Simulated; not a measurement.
# KCaF3 (model cell, started as cubic perovskite with Ca in the octahedra): following an unstable mode, part 2 of 3

Wanted: the energy along a soft mode of KCaF3 (model cell, started as cubic perovskite with Ca in the octahedra) and the structure at the end.

DFT LDA, scalar-relativistic, plane waves, PAW.

So far, highest frequency on the path or at a solved wavevector (cm⁻¹): step 2 (response at finite wavevector) 556. Also lowest frequency on the path (cm⁻¹): step 2 -113.

The structure was built from a prototype and need not be the compound's stable phase.

## (4) The mode frozen in, largest atomic shift 0.45 Å

The atoms are moved along the unstable eigenvector, the largest shift by 0.45 Å, with the cell fixed.

input.yaml reads:

```yaml
crystal:
  lattice:
    - [4.3207109843, 4.3207109843, 0.0]
    - [4.3207109843, 0.0, 4.3207109843]
    - [4.3207109843, 0.0, -4.3207109843]
  atoms:
    - { symbol: K, position: [0.0, 0.0, 0.0] }
    - { symbol: K, position: [0.0, 0.5, 0.5] }
    - { symbol: Ca, position: [0.5, 0.25, 0.75] }
    - { symbol: Ca, position: [0.5, 0.75, 0.25] }
    - { symbol: F, position: [0.5736448359, 0.5, 0.5] }
    - { symbol: F, position: [0.4263551641, 0.0, 0.0] }
    - { symbol: F, position: [0.0, -0.0736448359, 0.5] }
    - { symbol: F, position: [0.0, 0.5736448359, 0.0] }
    - { symbol: F, position: [0.4263551641, 0.0736448359, 0.5] }
    - { symbol: F, position: [0.5736448359, 0.4263551641, 0.0] }
kpoints:
  mp_grid: { grid: [6, 6, 6] }
hamiltonian:
  xc: lda
scf:
  occupations: { method: gaussian, width: 0.02 }
output:
  forces: true
  stress: true
  eigenvalues: true
```

Command:

```console
$ dft run input.yaml --threads 4 --pin off --max-ram 14336MiB --backend cpu --events-out ev --progress --plain --runs-dir out
```

Numbers of over 12 decimals in the logs are rounded to 6 here.

What it wrote:

```text
[...]
Crystal: 10 atoms, lattice volume = 161.323 Å³
Basis set: ecut = 420 eV, 3143 PW (Γ)
Bands: 50, of which v1, the nominal top of the filled ones, is band 40 counted from 1 (39 counted from 0)
Symmetry: 12 space group operations
[...]
k-points: 32 of 216
[...]
k-point 0: bands = [... 36 lower, 1.2794, 1.3292, 1.3292, 1.3447, 7.9472, 10.5074, 10.5074, 10.5703, ... 5 higher]
  k-point 1: bands = [... 36 lower, 1.2017, 1.2589, 1.3196, 1.3196, 8.2560, 10.5445, 10.5445, 10.7132, ... 5 higher]
  k-point 2: bands = [... 36 lower, 1.1113, 1.2102, 1.2491, 1.2491, 9.0670, 10.6706, 10.6706, 10.9044, ... 5 higher]
  k-point 31: bands = [... 36 lower, 1.1610, 1.1610, 1.2742, 1.2742, 10.3272, 10.3272, 10.7989, 10.7989, ... 5 higher]
[key lines of the parts left out:]
SCF converged after 7 iterations
Free energy (F): -11318.540857 eV
Fermi energy:    4.666254 eV
P = ⅓ Tr σ = -1.8430 GPa (-18.430 kbar)
```

The job ended after 4.1 s (4 threads of Arm Neoverse V1, shared host; peak memory 0.57 GiB; 16 s of CPU time).

This step gave:

* pressure: -1.843 GPa
* gap on the k-mesh: 6.562 eV
* energy from the undistorted cell: -28.64 meV/atom

The energy, extrapolated to zero smearing, is -28.64 meV/atom against the undistorted cell.

The run ends at a pressure of -1.84 GPa, with forces up to 0.027 eV/Å.

## (5) Energy along the mode, all amplitudes (two of the runs are shown above)

An imaginary frequency means negative curvature, so the energy should fall and then rise again as anharmonic terms take over.

This step gave:

| Item | Value |
| --- | --- |
| depth at the lowest point sampled | 28.64 meV/atom |
| largest atomic shift at that point | 0.45 Å |

Table of energy from the parent by largest atomic shift:

| largest atomic shift (Å) | energy from the parent (meV/atom) |
| --- | --- |
| 0.000 | 0 |
| 0.040 | -0.424 |
| 0.080 | -1.68 |
| 0.140 | -4.97 |
| 0.220 | -11.4 |
| 0.320 | -20.7 |
| 0.450 | -28.6 |
| 0.600 | -16.3 |

Displacement at unit largest shift by atom:

| atom | x (Å) | y (Å) | z (Å) | size |
| --- | --- | --- | --- | --- |
| K1 | 0.000 | 0.000 | 0.000 | 0.000 |
| K2 | 0.000 | 0.000 | 0.000 | 0.000 |
| Ca3 | 0.000 | 0.000 | 0.000 | 0.000 |
| Ca4 | 0.000 | 0.000 | 0.000 | 0.000 |
| F5 | 0.707 | 0.707 | 0.000 | 1.000 |
| F6 | -0.707 | -0.707 | 0.000 | 1.000 |
| F7 | -0.707 | 0.000 | -0.707 | 1.000 |
| F8 | 0.707 | 0.000 | 0.707 | 1.000 |
| F9 | 0.000 | -0.707 | 0.707 | 1.000 |
| F10 | 0.000 | 0.707 | -0.707 | 1.000 |

The lowest of the steps tried is at 0.45 Å, 28.6 meV/atom below the parent; the bottom of the well need not coincide with a step.

## (6) Relaxing from the distorted cell

Starting from the lowest point found, all atoms and the cell are let go, so that strain and other modes of the same symmetry can join in.

Edit input.yaml of step 4 so:

```diff
@@ -21,3 +21,3 @@
 scf:
-  occupations: { method: gaussian, width: 0.02 }
+  occupations: { method: fixed }
 output:
@@ -26 +26,6 @@
   eigenvalues: true
+relax:
+  adjacent_minimum: "off"
+  f_tol: 0.002
+  max_steps: 120
+  cell: { stress_tol: 0.03 }
```

What it wrote:

```text
[...]
Crystal: 10 atoms, lattice volume = 161.323 Å³
Basis set: ecut = 420 eV, 3143 PW (Γ)
Bands: 50, of which v1, the nominal top of the filled ones, is band 40 counted from 1 (39 counted from 0)
Symmetry: 12 space group operations
[...]
k-points: 32 of 216
[...]
SCF iter   1: F=—  HF=-11318.642287 eV  |F-HF|=—  |Δ(HF+E_count)|=         —  Δρ=1.75e-2  dr2=3.60e-1  ethr=1.77e-3  ⟨swp⟩=5.7  Hψ=6066  notcnv=0  defer=224
[...]
SCF iter   7: F=-11318.540857 eV  HF=-11318.540857 eV  |F-HF|=3.09e-10  |Δ(HF+E_count)|=   8.68e-9  Δρ=8.88e-7  dr2=1.19e-9  ethr=5.54e-11  ⟨swp⟩=2.0  Hψ=4553  notcnv=0
SCF 1 converged in 7 iterations: F = -11318.540857 eV  dr2 = 1.19e-9
[...]
relax step   1: F+E_penalty+E_count = -11318.54085734 eV  Δ(F+E_penalty+E_count) = +0.000e0 eV  max|allowed force component| = 1.919e-2 eV/Å  Δτ_max = 0.0000 Å  P = -1.843 GPa  Ω = 161.323 Å³  (7 SCF iters, dr2 threshold 1.00e-7 eV, accepted)
Crystal: 10 atoms, lattice volume = 156.442 Å³
Basis set: ecut = 420 eV, 3053 PW (Γ)
[...]
iter 1 solved again at ethr=2.73e-5 eV; its pass at ethr=3.10e-3 eV (dr2=2.18e-2 eV) is discarded
[...]
SCF iter   6: F=-11318.597184 eV  HF=-11318.597184 eV  |F-HF|=6.06e-9  |Δ(HF+E_count)|=   4.15e-7  Δρ=4.70e-6  dr2=3.78e-8  ethr=1.25e-9  ⟨swp⟩=9.9  Hψ=7586  notcnv=0
SCF 2 converged in 6 iterations: F = -11318.597184 eV  dr2 = 3.78e-8
[...]
relax step   2: F+E_penalty+E_count = -11318.59718439 eV  Δ(F+E_penalty+E_count) = -5.633e-2 eV  max|allowed force component| = 1.618e-2 eV/Å  Δτ_max = 0.0244 Å  P = -0.054 GPa  Ω = 156.442 Å³  energy of the carried Pulay correction = +1.964e-2 eV  (6 SCF iters, dr2 threshold 1.00e-6 eV, accepted)
Crystal: 10 atoms, lattice volume = 156.003 Å³
Basis set: ecut = 420 eV, 3041 PW (Γ)
[...]
SCF iter   6: F=-11318.600079 eV  HF=-11318.600079 eV  |F-HF|=2.44e-10  |Δ(HF+E_count)|=   5.03e-9  Δρ=1.57e-6  dr2=4.45e-9  ethr=4.89e-11  ⟨swp⟩=9.5  Hψ=7054  notcnv=0
SCF 3 converged in 6 iterations: F = -11318.600079 eV  dr2 = 4.45e-9
relax step   3: F+E_penalty+E_count = -11318.60007903 eV  Δ(F+E_penalty+E_count) = -2.895e-3 eV  max|allowed force component| = 6.256e-3 eV/Å  Δτ_max = 0.0099 Å  P = +0.050 GPa  Ω = 156.003 Å³  energy of the carried Pulay correction = +2.144e-2 eV  (6 SCF iters, dr2 threshold 3.91e-8 eV, accepted)
[...]
relax step   4: F+E_penalty+E_count = -11318.60014338 eV  Δ(F+E_penalty+E_count) = -6.435e-5 eV  max|allowed force component| = 2.026e-4 eV/Å  Δτ_max = 0.0044 Å  P = +0.011 GPa  Ω = 156.018 Å³  energy of the carried Pulay correction = +2.138e-2 eV  (6 SCF iters, dr2 threshold 6.66e-9 eV, accepted)
[...]
relax step   5: F+E_penalty+E_count = -11318.58370782 eV  Δ(F+E_penalty+E_count) = +1.644e-2 eV  max|allowed force component| = 1.176e-4 eV/Å  Δτ_max = 0.0000 Å  P = -0.202 GPa  Ω = 156.018 Å³  stress off target by 2.94e-1 GPa  SCF on the basis re-selected at this cell (its energy is not comparable with the rows above)  (6 SCF iters)
[...]
relax step   6: F+E_penalty+E_count = -11318.58643181 eV  Δ(F+E_penalty+E_count) = -2.724e-3 eV  max|allowed force component| = 4.734e-5 eV/Å  Δτ_max = 0.0031 Å  P = -0.015 GPa  Ω = 155.476 Å³  energy of the carried Pulay correction = +2.195e-3 eV  (5 SCF iters, dr2 threshold 2.16e-7 eV, accepted)
[...]
relax step   7: F+E_penalty+E_count = -11318.58415064 eV  Δ(F+E_penalty+E_count) = +2.281e-3 eV  max|allowed force component| = 4.859e-5 eV/Å  Δτ_max = 0.0000 Å  P = -0.030 GPa  Ω = 155.476 Å³  stress off target by 4.50e-2 GPa  SCF on the basis re-selected at this cell (its energy is not comparable with the rows above)  (5 SCF iters)
[...]
relax step   8: F+E_penalty+E_count = -11318.58449845 eV  Δ(F+E_penalty+E_count) = -3.478e-4 eV  max|allowed force component| = 4.234e-5 eV/Å  Δτ_max = 0.0004 Å  P = -0.002 GPa  Ω = 155.393 Å³  energy of the carried Pulay correction = +3.354e-4 eV  (5 SCF iters, dr2 threshold 5.07e-9 eV, accepted)
[...]
SCF iter   4: F=-11318.584244 eV  HF=-11318.584244 eV  |F-HF|=3.64e-12  |Δ(HF+E_count)|=  1.26e-10  Δρ=1.20e-7  dr2=1.66e-11  ethr=1.00e-12  ⟨swp⟩=11.9  Hψ=9733  notcnv=0
SCF 9 converged in 4 iterations: F = -11318.584244 eV  dr2 = 1.66e-11
relax step   9: F+E_penalty+E_count = -11318.58424387 eV  Δ(F+E_penalty+E_count) = +2.546e-4 eV  max|allowed force component| = 4.257e-5 eV/Å  Δτ_max = 0.0000 Å  P = -0.003 GPa  Ω = 155.393 Å³  stress off target by 7.16e-3 GPa  SCF on the basis re-selected at this cell (its energy is not comparable with the rows above)  (4 SCF iters)
[...]
SCF converged after 4 iterations
Free energy (F): -11318.584244 eV
[...]
Internal energy: -11318.584244 eV  (E = F + TS)
E sigma→0 (E₀):  -11318.584244 eV
Fermi energy:    1.690586 eV
[...]
--- Forces (eV/Å), atoms counted from 1 ---
  atom   1  K      0.00000000     0.00000000     0.00000000
  atom   2  K     -0.00000000    -0.00000000    -0.00000000
  atom   3  Ca    -0.00000000     0.00000000    -0.00000000
  atom   4  Ca     0.00000000     0.00000000     0.00000000
  atom   5  F      0.00004257     0.00004257    -0.00000000
  atom   6  F     -0.00004257    -0.00004257     0.00000000
  atom   7  F     -0.00004257     0.00000000    -0.00004257
  atom   8  F      0.00004257     0.00000000     0.00004257
  atom   9  F     -0.00000000    -0.00004257     0.00004257
  atom  10  F      0.00000000     0.00004257    -0.00004257
  max |Σ_I F_I| component: 4.34e-19 eV/Å
--- Stress (GPa, compression-positive) ---
       -0.002969       0.002096       0.002096
        0.002096      -0.002969      -0.002096
        0.002096      -0.002096      -0.002969
  P = ⅓ Tr σ = -0.0030 GPa (-0.030 kbar)
--- Band table (eV; the first three rows and the last of 32) ---
  k-point 0: bands = [... 36 lower, 1.5901, 1.5937, 1.5937, 1.6906, 8.4425, 10.9286, 10.9373, 10.9373, ... 6 higher]
  k-point 1: bands = [... 36 lower, 1.4929, 1.5646, 1.5974, 1.5974, 8.7752, 10.9653, 10.9653, 11.0895, ... 6 higher]
  k-point 2: bands = [... 36 lower, 1.3632, 1.4916, 1.5239, 1.5239, 9.6417, 11.0832, 11.0832, 11.1874, ... 6 higher]
  k-point 31: bands = [... 36 lower, 1.4889, 1.4889, 1.5807, 1.5807, 10.7942, 10.7942, 11.1824, 11.1824, ... 6 higher]
--- Relaxed structure (6 steps of the walk, 6 accepted, 3 SCFs on fresh bases) ---
  F+E_penalty+E_count = -11318.58424387 eV   max|allowed force component| = 4.257e-5 eV/Å   (the final SCF, on the basis selected at the relaxed cell)
  cell:  # Å, volume = 155.3934 Å³
    - [4.306187, 4.306187, 6.938893903907228e-18]
    - [4.306187, 0.0, 4.306187]
    - [4.228748, 0.077440, -4.228748]
  atoms:
    - { symbol: K, position: [0, 0, 0] }
    - { symbol: K, position: [-1.3688052427629493e-18, 0.5, 0.500000] }
    - { symbol: Ca, position: [0.500000, 0.25, 0.75] }
    - { symbol: Ca, position: [0.500000, 0.75, 0.250000] }
    - { symbol: F, position: [0.580548, 0.500000, 0.5] }
    - { symbol: F, position: [0.419452, 6.20391100222594e-19, -6.435369650883806e-19] }
    - { symbol: F, position: [-1.734723475976807e-18, -0.080548, 0.500000] }
    - { symbol: F, position: [0.0, 0.580548, 0.0] }
    - { symbol: F, position: [0.419452, 0.080548, 0.500000] }
    - { symbol: F, position: [0.580548, 0.419452, 0.0] }
```

Wall time 34 s (4 threads); peak memory 0.6 GiB; 2.2 min of CPU time.

The steps of the relaxation:

| step | energy less that of the first step (eV) | largest force component (eV/Å) | pressure (GPa) | volume (Å³) |
| --- | --- | --- | --- | --- |
| 1 | 0.0000 | 0.0192 | -1.84 | 161.32 |
| 2 | -0.0563 | 0.0162 | -0.05 | 156.44 |
| 3 | -0.0592 | 0.0063 | 0.05 | 156.00 |
| 4 | -0.0593 | 0.0002 | 0.01 | 156.02 |
| 5* | -0.0429 | 0.0001 | -0.20 | 156.02 |
| 6 | -0.0456 | 0.0000 | -0.01 | 155.48 |
| 7* | -0.0433 | 0.0000 | -0.03 | 155.48 |
| 8 | -0.0436 | 0.0000 | 0.00 | 155.39 |
| 9* | -0.0434 | 0.0000 | 0.00 | 155.39 |

Relaxation steps marked * repeat the geometry before them on a plane-wave basis chosen anew for their cell, so energy and pressure can jump there.

The run keeps the 12 symmetry operations that it works with, so distortions that break them were not tested.

| conventional cell, symmetrised | before | after | change |
| --- | --- | --- | --- |
| a (Å) | 6.110 | 6.090 | -0.3 % |
| b (Å) | 6.110 | 6.090 | -0.3 % |
| c (Å) | 14.967 | 14.515 | -3.0 % |
| volume (Å³/atom) | 16.13 | 15.54 | -3.7 % |

The atoms that moved most (Å, as changes of fractional coordinates times the final cell):

| atom | dx | dy | dz | length |
| --- | --- | --- | --- | --- |
| F8 | 0.030 | 0.000 | 0.030 | 0.042 |
| F10 | 0.000 | 0.030 | -0.030 | 0.042 |
| F7 | -0.030 | 0.000 | -0.030 | 0.042 |
| F6 | -0.030 | -0.030 | 0.000 | 0.042 |
| F9 | 0.000 | -0.030 | 0.030 | 0.042 |
| F5 | 0.030 | 0.030 | 0.000 | 0.042 |

This step gave:

```
pressure          : -0.002969 GPa
gap on the k-mesh : 6.752 eV
volume per atom   : 15.54 Å³
```

The distorted start has space group R-3c; the relaxation ends in R-3c.

## (7) The new phase in its own primitive cell

The relaxed structure is symmetrised, reduced to its primitive cell and relaxed tightly, as its phonons need.

input.yaml reads:

```yaml
crystal:
  lattice:
    - [3.0449341154, 1.7579935312, 4.8382273546]
    - [-3.0449341154, 1.7579935312, 4.8382273546]
    - [0.0, -3.5159870624, 4.8382273546]
  atoms:
    - { symbol: K, position: [0.75, 0.75, 0.75] }
    - { symbol: K, position: [0.25, 0.25, 0.25] }
    - { symbol: Ca, position: [0.5, 0.5, 0.5] }
    - { symbol: Ca, position: [0.0, 0.0, 0.0] }
    - { symbol: F, position: [0.8305480778, 0.25, 0.6694519222] }
    - { symbol: F, position: [0.1694519222, 0.75, 0.3305480778] }
    - { symbol: F, position: [0.6694519222, 0.8305480778, 0.25] }
    - { symbol: F, position: [0.3305480778, 0.1694519222, 0.75] }
    - { symbol: F, position: [0.25, 0.6694519222, 0.8305480778] }
    - { symbol: F, position: [0.75, 0.3305480778, 0.1694519222] }
kpoints:
  mp_grid: { grid: [6, 6, 6] }
hamiltonian:
  xc: lda
scf:
  occupations: { method: fixed }
output:
  forces: true
  stress: true
  eigenvalues: true
relax:
  adjacent_minimum: "off"
  f_tol: 0.001
  max_steps: 60
  cell: { stress_tol: 0.01 }
```

What it wrote:

```text
[...]
Crystal: 10 atoms, lattice volume = 155.393 Å³
Basis set: ecut = 420 eV, 3023 PW (Γ)
Bands: 50, of which v1, the nominal top of the filled ones, is band 40 counted from 1 (39 counted from 0)
Symmetry: 12 space group operations
[...]
k-points: 32 of 216
[...]
- { symbol: Ca, position: [0.500000, 0.500000, 0.500000] }
    - { symbol: Ca, position: [0.0, 0.0, 0.0] }
    - { symbol: F, position: [0.8305480778, 0.250000, 0.6694519222] }
    - { symbol: F, position: [0.169452, 0.750000, 0.330548] }
    - { symbol: F, position: [0.669452, 0.830548, 0.25] }
    - { symbol: F, position: [0.330548, 0.1694519222, 0.750000] }
    - { symbol: F, position: [0.25, 0.669452, 0.830548] }
    - { symbol: F, position: [0.750000, 0.330548, 0.169452] }
[key lines of the parts left out:]
SCF converged after 5 iterations
Free energy (F): -11318.584242 eV
Fermi energy:    1.690585 eV
P = ⅓ Tr σ = -0.0030 GPa (-0.030 kbar)
```

It took 9.7 s on 4 threads; peak memory 0.57 GiB.

Little changed from the start: no atom moved by 0.005 Å and no cell edge by 0.1 %.

Numbers from this step:

- pressure: -0.002979 GPa
- direct gap on mesh: 6.752 eV

The largest force component left is 0.056 meV/Å and the pressure is -0.003 GPa, within the tolerances set. The cell now holds 15.54 Å³/atom.

[end of part 2 of 3]

[Logs are printed without paths, hosts, clocks, repeated set-up lines and the standing remarks that a program may print on its own settings, such as how far it seeks lower states.]

[Hosts, paths, dates, database ids (printed as entryN), source tags and the programs' standing remarks are cut or masked in the printed files.]
